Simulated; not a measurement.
# Band gap of SnI2 (1T monolayer) from density functionals to GW

Aim: the gap of SnI2 (1T monolayer) at several levels of theory on one structure, with the time that each takes.

Program: an electronic-structure code. Level of theory: density functionals, hybrids and G0W0, plane waves, PAW. Results are calculated unless marked as measured.

**1. Set-up**

The cell holds 3 atoms: 1 Sn and 2 I. Cell: a = 4.575 Å, b = 4.575 Å, c = 30.600 Å, α = 90.0°, β = 90.0°, γ = 120.0°. Vacuum lies along c.

The structure was relaxed with PBE. The runs that relaxed it are not among those shown. Spin-orbit coupling is left out unless a step names it. The default PAW set here is soft_2. Its files were made with PBE. The Coulomb interaction is cut off across the vacuum.

**2. PBE on the 6×6×1 mesh**

The cheap functional maps the bands first; the places of the edges decide which points the dearer methods must see.

This step: DFT, PBE, plane waves, PAW.

input.yaml reads:

```yaml
crystal:
  lattice:
    - [4.575192308, 0.0, 0.0]
    - [-2.287596154, 3.962232766, 0.0]
    - [0.0, 0.0, 30.6]
  atoms:
    - { symbol: Sn, position: [0.0, 0.0, 0.5] }
    - { symbol: I, position: [0.3333333333, 0.6666666667, 0.5603230293] }
    - { symbol: I, position: [0.6666666667, 0.3333333333, 0.4396769707] }
  periodic: [true, true, false]
kpoints:
  mp_grid: { grid: [6, 6, 1] }
  band_path:
    path:
      - [0, 0, 0]
      - [0.5, 0, 0]
      - [0.3333333333333, 0.3333333333333, 0]
      - [0, 0, 0]
    npoints: 10
hamiltonian:
  xc: pbe
scf:
  occupations: { method: fermi_dirac, width: 0.02 }
  n_extra_bands: 5
output:
  eigenvalues: true
  forces: true
  stress: true
  write_density: true
  write_potential: true
  elf: true
  volumetric_format: npy
```

Started as:

```console
$ dft run input.yaml --threads 3 --pin off --max-ram 92160MiB --backend cuda --events-out ev --progress --plain --runs-dir out --devices 1 --max-vram 13GiB
```

Numbers of over 12 decimals in the logs are rounded to 6 here.

Log:

```text
scf.n_extra_bands = 5 over 24 filled bands (N_el = 48.0): the run solves 29 bands
GPUs: using 1 of 1 available (devices: 1).
Engine: dft, x86_64-unknown-linux-gnu
Pseudopotentials: kind: paw
Pseudopotential: Sn, paw, valence charge 14, recommended cutoff 420 eV (normal), Sn.paw
Pseudopotential: I, paw, valence charge 17, recommended cutoff 420 eV (normal), I.paw
Functional definition: PBE
  parameter kappa = 0.804
  parameter beta = 0.066725
  exchange = pbe_x(kappa = kappa, mu = beta*pi^2/3)
  correlation = pbe_c(beta = beta)
device memory: the entry about to start is reckoned to put 5.9 GiB on a device that reports 51.1 GiB free (of which the cap on the GPU budget leaves the run 13.0 GiB)
GPU FFT provider: cuFFT
GPU libraries: cuBLAS 13.8.2, cuFFT 12.4.0, cuSOLVER 12.3.4
Crystal: 3 atoms, lattice volume = 554.716 Å³
Basis set: ecut = 420 eV, 10873 PW (Γ), exchange–correlation on 64×64×432 points (8 copies of the dense FFT grid, shifted against one another)
Bands: 29, of which v1, the nominal top of the filled ones, is band 24 counted from 1 (23 counted from 0)
Symmetry: 12 space group operations
Space group: P-3m1 (ITA 164), of the structure as read, at distance tolerance 8.2e-5 Å
k-points: 7 of 36
Non-local potential: Sn, projectors of the file, l = 0: 2, l = 1: 2, l = 2: 2, l = 3: 2
Non-local potential: I, projectors of the file, l = 0: 2, l = 1: 2, l = 2: 2, l = 3: 2
PAW form: soft (Blöchl's): semilocal exchange-correlation on the pseudo side does not see the compensation charge
PAW one-centre angular grid: Sn, 590 points (default); XC on 64 Gauss nodes
PAW one-centre angular grid: I, 590 points (default); XC on 64 Gauss nodes
Initial density: superposition of atomic densities (neutral atoms: chi_scale 0, normalization atom), corrected by the library's trained network
Initial wavefunctions: pseudopotential atomic-orbital guess
GPU buffer pool allocated for 221184 grid points (all kernels)
GPU transforms: local potential and band sums: pruned to the plane-wave sphere, on 30×32×216
Functional: x = pbe(κ = 0.804, μ = 0.219515), c = pbe(β = 0.066725)
SCF iter   1: F=—  HF=-21051.621617 eV  |F-HF|=—  |Δ(HF+E_count)|=         —  Δρ=5.68e-4  dr2=5.98e-3  ethr=1.77e-3  ⟨swp⟩=15.6  Hψ=1382  notcnv=0
preconditioner: auto → Resta (q_TF=auto, 1.814 Å⁻¹)  ε∞=1.6  [insulator: Δε(μ)=2.051 eV  Ē_g=8.710 eV  σ=0.020 eV  W_gap=1.00  n_scr=70 (ndim 8)  ℏωp=6.7 eV  f_vac=0.757  D(μ)=0.00/eV (n_scr^D=0)  ε∞_Penn≈1.6  vacuum switching on, ρ_ref=5.5e-3 e/Å³]
SCF iter   2: F=—  HF=-21051.619159 eV  |F-HF|=—  |Δ(HF+E_count)|=   2.46e-3  Δρ=3.17e-4  dr2=4.71e-4  ethr=1.24e-5  ⟨swp⟩=4.0  Hψ=538  notcnv=0  defer=7
SCF iter   3: F=—  HF=-21051.619482 eV  |F-HF|=—  |Δ(HF+E_count)|=   3.23e-4  Δρ=1.31e-4  dr2=1.09e-4  ethr=9.82e-7  ⟨swp⟩=2.1  Hψ=311  notcnv=0  defer=7
SCF iter   4: F=—  HF=-21051.619678 eV  |F-HF|=—  |Δ(HF+E_count)|=   1.97e-4  Δρ=5.89e-5  dr2=1.95e-5  ethr=2.27e-7  ⟨swp⟩=2.0  Hψ=267  notcnv=0  defer=7
SCF iter   5: F=—  HF=-21051.620102 eV  |F-HF|=—  |Δ(HF+E_count)|=   4.24e-4  Δρ=1.35e-5  dr2=1.15e-6  ethr=4.06e-8  ⟨swp⟩=2.4  Hψ=317  notcnv=0  defer=7
SCF iter   6: F=-21051.620105 eV  HF=-21051.620105 eV  |F-HF|=1.78e-8  |Δ(HF+E_count)|=   2.84e-6  Δρ=3.06e-6  dr2=4.98e-8  ethr=2.08e-10  ⟨swp⟩=21.6  Hψ=2110  notcnv=0
SCF 1 converged in 6 iterations: F = -21051.620105 eV  dr2 = 4.98e-8
[...]
device memory: the entry about to start is reckoned to put 4.0 GiB on a device that reports 51.3 GiB free (of which the cap on the GPU budget leaves the run 13.0 GiB)
NSCF: frozen V_eff on 31 k-points
WARN: The output density's exchange-correlation potential varies sharply where the density is thin. Do not read a vacuum level from v_tot or v_xc, or from such a field of the output density. On a cell that repeats whose density bears no net charge and no dipole along the vacuum's axis use v_es (v_loc + v_h of the components); under efield.dipole_correction with no amplitude use v_es + v_field, which holds any externa [...]
SCF converged after 6 iterations
Free energy (F): -21051.620105 eV
Harris-Foulkes:  -21051.620105 eV  (|F-HF|=1.78e-8)
Internal energy: -21051.620105 eV  (E = F + TS)
E sigma→0 (E₀):  -21051.620105 eV
Fermi energy:    -4.971321 eV
--- Per-component energies (eV) ---
  E_band       = -1453.599717
  E_kinetic    = 560.193157
  E_local      = -71560.082703  (includes V_loc(G=0)·N_el)
  E_nonlocal   = -215.227219
  E_hartree    = 35646.388261
  E_xc         = -638.488407
  E_vxc        = -352.173917  (∫ρ·V_xc dr)
  E_paw        = -13763.143276  (= ΣΔE_a)
  E_vpaw       = -1179.091550  (= ΣTr[D̂ρ^β])
  E_aug_tail   = -0.000015  (compensation charges beyond the density's cutoff)
  E_ewald      = 28918.740098
  E_smearing   = -0.000000  (= −TS)
  E_closure    = 0.000000  (closes the sum)
  Σ components = -21051.620105   (vs F -21051.620105, Δ=0.00e0)
--- Forces (eV/Å), atoms counted from 1 ---
  atom   1  Sn    -0.00000000    -0.00000000     0.00000000
  atom   2  I      0.00000000    -0.00000000    -0.00159847
  atom   3  I     -0.00000000     0.00000000     0.00159847
  max |Σ_I F_I| component: 4.63e-18 eV/Å
--- 2D stress c σ (N/m, compression-positive) ---
        0.014229       0.000000       0.000000
        0.000000       0.014229       0.000000
        0.000000       0.000000       0.000000
  P = ½ c Tr σ = 0.0142 N/m
--- Band table (eV; the first three rows and the last of 7) ---
  k-point 0: bands = [... 20 lower, -7.1557, -6.9796, -6.9796, -6.3963, -3.9579, -3.0904, -3.0904, -0.6013, ... 1 higher]
  k-point 1: bands = [... 20 lower, -7.4840, -7.2937, -6.9292, -6.0363, -3.4745, -2.9086, -2.8474, -0.3445, ... 1 higher]
  k-point 2: bands = [... 20 lower, -7.8857, -7.2264, -7.0178, -6.3370, -3.2228, -2.5091, -2.2480, -0.5202, ... 1 higher]
  k-point 6: bands = [... 20 lower, -8.5322, -7.2836, -7.2836, -6.1171, -2.4821, -2.4821, -1.9947, 0.7854, ... 1 higher]
```

Elapsed: 7.3 s, on 1 × NVIDIA H100 80GB HBM3 (shared by 6 runs) with 3 threads of AMD EPYC 7R13 (Zen 3), shared host; peak memory 1.2 GiB; 8.4 s of CPU time.

Reading the cycles: dr2 is the Hartree energy of the density residual (eV), the measure of convergence; HF is the Harris–Foulkes estimate of the energy, which meets the free energy F at convergence.

This step gave:

```yaml
filled_bands: 24
gap: 2.046 eV
valence_top_at: k = (0.133, 0.133, 0.000)
conduction_bottom_at: Γ
least_direct_gap: 2.433 eV
cell_height: 30.60 Å
thickness_between_outer_atoms: 3.692 Å
ionisation_potential_top_face: 6.004 eV
electron_affinity_top_face: 3.958 eV
```

The gap is indirect, with the least direct gap 0.39 eV higher.

**3. PBE+SOC on the 6×6×1 mesh**

Spin-orbit coupling can split or shift the edges; a non-collinear run measures by how much.

This step: DFT, PBE with spin-orbit coupling, plane waves, PAW.

Changes to input.yaml since step 2:

```diff
@@ -22,4 +22,7 @@
 scf:
-  occupations: { method: fermi_dirac, width: 0.02 }
-  n_extra_bands: 5
+  occupations: { method: fixed }
+  n_extra_bands: 10
+magnetization:
+  noncollinear: true
+  spin_orbit: true
 output:
@@ -28,5 +31 @@
   stress: true
-  write_density: true
-  write_potential: true
-  elf: true
-  volumetric_format: npy
```

Log:

```text
[...]
GPUs: using 1 of 1 available (devices: 1).
[...]
non-collinear run that drives no moment, with spin-orbit: no starting moment large enough to seed its density (crystal.atoms[].spin), no starting occupations that ask for one, no magnetisation constraint and no magnetic field, so the semilocal B_xc is pinned to zero
[...]
GPU FFT provider: cuFFT
GPU libraries: cuBLAS 13.8.2, cuFFT 12.4.0, cuSOLVER 12.3.4
Crystal: 3 atoms, lattice volume = 554.716 Å³
Basis set: ecut = 420 eV, 10873 PW (Γ), exchange–correlation on 64×64×432 points (8 copies of the dense FFT grid, shifted against one another)
Bands: 58, of which v1, the nominal top of the filled ones, is band 48 counted from 1 (47 counted from 0)
Symmetry: 12 space group operations + 12 with time reversal
[...]
k-points: 7 of 36
[...]
Fermi energy:    -5.933829 eV
[...]
--- Forces (eV/Å), atoms counted from 1 ---
  atom   1  Sn    -0.00000000     0.00000000     0.00000000
  atom   2  I     -0.00000000    -0.00000000     0.01614223
  atom   3  I     -0.00000000     0.00000000    -0.01614223
  max |Σ_I F_I| component: 3.47e-18 eV/Å
--- 2D stress c σ (N/m, compression-positive) ---
        0.036325       0.000000       0.000000
        0.000000       0.036325       0.000000
        0.000000       0.000000       0.000000
  P = ½ c Tr σ = 0.0363 N/m
--- Band table (eV; the first three rows and the last of 7) ---
  k-point 0: bands = [... 44 lower, -6.6432, -6.6432, -6.2344, -6.2344, -4.0320, -4.0320, -3.2291, -3.2291, ... 6 higher]
  k-point 1: bands = [... 44 lower, -6.7836, -6.7836, -5.9338, -5.9338, -3.5483, -3.5483, -2.9136, -2.9136, ... 6 higher]
  k-point 2: bands = [... 44 lower, -6.8048, -6.8048, -6.2110, -6.2110, -3.2726, -3.2726, -2.4611, -2.4611, ... 6 higher]
  k-point 6: bands = [... 44 lower, -7.1776, -7.1776, -6.0544, -6.0544, -2.5591, -2.5591, -2.3922, -2.3922, ... 6 higher]
[key lines of the parts left out:]
SCF converged after 8 iterations
Magnetization: |M| = 0.0000 μB,  M = (+0.0000, +0.0000, +0.0000) μB
Free energy (F): -21059.840143 eV
```

The job ended after 12 s (1 × NVIDIA H100 80GB HBM3 (shared by 6 runs) with 3 threads; peak memory 1.8 GiB).

Numbers from this step:

* filled bands: 48
* gap: 1.889 eV
* valence top at: k = (0.100, 0.100, 0.000)
* conduction bottom at: Γ
* least direct gap: 2.202 eV
* cell height: 30.60 Å
* thickness between outer atoms: 3.692 Å
* ionisation potential (top face): 5.921 eV
* electron affinity (top face): 4.032 eV

The gap stands −0.16 eV against PBE.

**4. r2SCAN on the 6×6×1 mesh**

The meta-GGA depends on the orbitals through the kinetic-energy density, which usually opens the gap somewhat.

This step: DFT, r2SCAN, plane waves, PAW.

Changes to input.yaml since step 3:

```diff
@@ -14,15 +14,13 @@
     path:
-      - [0, 0, 0]
-      - [0.5, 0, 0]
-      - [0.3333333333333, 0.3333333333333, 0]
-      - [0, 0, 0]
-    npoints: 10
+      - [0.0, 0.0, 0.0]
+      - [0.5, 0.0, 0.0]
+      - [0.3333333333, 0.3333333333, 0.0]
+      - [0.1333333333, 0.1333333333, 0.0]
+      - [0.05, 0.0, 0.0]
+    npoints: 1
 hamiltonian:
-  xc: pbe
+  xc: r2scan
 scf:
   occupations: { method: fixed }
-  n_extra_bands: 10
-magnetization:
-  noncollinear: true
-  spin_orbit: true
+  n_extra_bands: 5
 output:
@@ -31 +29,5 @@
   stress: true
+  write_density: true
+  write_potential: true
+  elf: true
+  volumetric_format: npy
```

Log:

```text
[...]
GPUs: using 1 of 1 available (devices: 1).
[...]
GPU FFT provider: cuFFT
GPU libraries: cuBLAS 13.8.2, cuFFT 12.4.0, cuSOLVER 12.3.4
Crystal: 3 atoms, lattice volume = 554.716 Å³
Basis set: ecut = 500 eV, 14145 PW (Γ), exchange–correlation on 144×144×900 points (64 copies of the dense FFT grid, shifted against one another)
[...]
k-point 0: bands = [... 20 lower, -7.5094, -7.3261, -7.3261, -6.5794, -3.8513, -3.0844, -3.0844, -0.1628, ... 1 higher]
  k-point 1: bands = [... 20 lower, -7.8403, -7.6423, -7.2759, -6.2415, -3.3899, -2.8400, -2.8331, 0.0687, ... 1 higher]
  k-point 2: bands = [... 20 lower, -8.2494, -7.5750, -7.3649, -6.5457, -3.1252, -2.4769, -2.1640, -0.3284, ... 1 higher]
  k-point 6: bands = [... 20 lower, -8.8988, -7.6337, -7.6337, -6.3246, -2.3882, -2.3882, -1.9254, 1.0992, ... 1 higher]
[key lines of the parts left out:]
SCF converged after 7 iterations
Free energy (F): -21096.231582 eV
Fermi energy:    -6.241504 eV
P = ½ c Tr σ = -0.3610 N/m
```

Wall time 14 s (1 × NVIDIA H100 80GB HBM3 (shared by 6 runs) with 3 threads); peak memory 1.8 GiB; 13 s of CPU time.

Numbers from this step:

```
gap                             : 2.360 eV
valence top at                  : k = (0.133, 0.133, 0.000)
conduction bottom at            : Γ
least direct gap                : 2.728 eV
ionisation potential (top face) : 6.211 eV
electron affinity (top face)    : 3.851 eV
```

The gap stands +0.31 eV against PBE.

**5. HSE06 on the 6×6×1 mesh**

The screened hybrid is the usual rung above semilocal functionals: a quarter of exact exchange, cut off beyond a few ångström.

This step: DFT, HSE06, plane waves, PAW.

Changes to input.yaml since step 4:

```diff
@@ -21,3 +21,3 @@
 hamiltonian:
-  xc: r2scan
+  xc: hse06
 scf:
@@ -25,9 +25,4 @@
   n_extra_bands: 5
+  convergence: { dr2_threshold: 1.0e-10 }
 output:
   eigenvalues: true
-  forces: true
-  stress: true
-  write_density: true
-  write_potential: true
-  elf: true
-  volumetric_format: npy
```

Log:

```text
[...]
GPUs: using 1 of 1 available (devices: 1).
[...]
davidson cushion auto → on  (no smearing: the cushion is to keep the highest requested band from converging to the state above it; pin scf.eigensolver.cushion to override)
[...]
GPU FFT provider: cuFFT
GPU libraries: cuBLAS 13.8.2, cuFFT 12.4.0, cuSOLVER 12.3.4
Crystal: 3 atoms, lattice volume = 554.716 Å³
Basis set: ecut = 420 eV, 10873 PW (Γ)
[...]
k-point 0: bands = [... 20 lower, -7.8689, -7.6942, -7.6942, -6.8873, -3.8011, -2.9252, -2.9252, -0.4654, ... 1 higher]
  k-point 1: bands = [... 20 lower, -8.2228, -8.0155, -7.6370, -6.5348, -3.3059, -2.7190, -2.6647, -0.2062, ... 1 higher]
  k-point 2: bands = [... 20 lower, -8.6572, -7.9479, -7.7322, -6.8556, -3.0426, -2.3013, -2.0147, -0.3206, ... 1 higher]
  k-point 6: bands = [... 20 lower, -9.3502, -8.0129, -8.0129, -6.6277, -2.2606, -2.2606, -1.7346, 1.0412, ... 1 higher]
  the weakly bound empty levels are not read free of the cell's end (exact_exchange)
[key lines of the parts left out:]
Free energy (F): -21064.994081 eV
Fermi energy:    -6.534816 eV
```

Wall time 37 s (1 × NVIDIA H100 80GB HBM3 (shared by 6 runs) with 3 threads); peak memory 1.9 GiB; 47 s of CPU time.

This step gave:

```yaml
gap: 2.703 eV
valence_top_at: k = (0.133, 0.133, 0.000)
conduction_bottom_at: Γ
least_direct_gap: 3.086 eV
ionisation_potential_top_face: 6.504 eV
electron_affinity_top_face: 3.801 eV
```

The gap stands +0.66 eV against PBE.

**6. PBE0 on the 6×6×1 mesh**

PBE0 differs from HSE06 by long-range exchange, so the pair shows what that tail is worth.

This step: DFT, PBE0, plane waves, PAW.

Changes to input.yaml since step 5:

```diff
@@ -21,3 +21,3 @@
 hamiltonian:
-  xc: hse06
+  xc: pbe0
 scf:
@@ -25,3 +25,2 @@
   n_extra_bands: 5
-  convergence: { dr2_threshold: 1.0e-10 }
 output:
```

Log:

```text
[...]
GPUs: using 1 of 1 available (devices: 1).
[...]
GPU FFT provider: cuFFT
GPU libraries: cuBLAS 13.8.2, cuFFT 12.4.0, cuSOLVER 12.3.4
Crystal: 3 atoms, lattice volume = 554.716 Å³
Basis set: ecut = 420 eV, 10873 PW (Γ)
Bands: 29, of which v1, the nominal top of the filled ones, is band 24 counted from 1 (23 counted from 0)
Symmetry: 12 space group operations
[...]
k-points: 7 of 36
[...]
k-point 0: bands = [... 20 lower, -8.2462, -8.0512, -8.0512, -7.2352, -3.4928, -2.6005, -2.6005, -0.2360, ... 1 higher]
  k-point 1: bands = [... 20 lower, -8.6047, -8.3941, -7.9973, -6.8769, -2.9881, -2.3879, -2.3340, 0.0282, ... 1 higher]
  k-point 2: bands = [... 20 lower, -9.0504, -8.3224, -8.0946, -7.2139, -2.7176, -1.9614, -1.6689, 0.0119, ... 1 higher]
  k-point 6: bands = [... 20 lower, -9.7604, -8.3869, -8.3869, -6.9810, -1.9181, -1.9181, -1.3833, 1.3884, ... 1 higher]
  the weakly bound empty levels are not read free of the cell's end (exact_exchange)
[key lines of the parts left out:]
Free energy (F): -21062.452686 eV
Fermi energy:    -6.876888 eV
```

Wall time 33 s (1 × NVIDIA H100 80GB HBM3 (shared by 6 runs) with 3 threads); peak memory 1.9 GiB; 39 s of CPU time.

This step gave:

```yaml
gap: 3.354 eV
valence_top_at: k = (0.133, 0.133, 0.000)
conduction_bottom_at: Γ
least_direct_gap: 3.742 eV
ionisation_potential_top_face: 6.847 eV
electron_affinity_top_face: 3.493 eV
```

The gap stands +1.31 eV against PBE.

(Part 1 of 2 ends here.)

[Paths, hosts, dates, memory and timing lines, banners, echoed tables and standing remarks are left out of the program output.]

[Logs are printed without paths, hosts, clocks, repeated set-up lines and the standing remarks that a program may print on its own settings, such as how far it seeks lower states.]

[Runs of the session that timed out or met a known fault of the program may be left out.]

[Cells called generated may have been cut or substituted from an entry of the Crystallography Open Database or the Materials Project.]

[Hosts, paths, dates, database ids (printed as entryN), source tags and the programs' standing remarks are cut or masked in the printed files.]
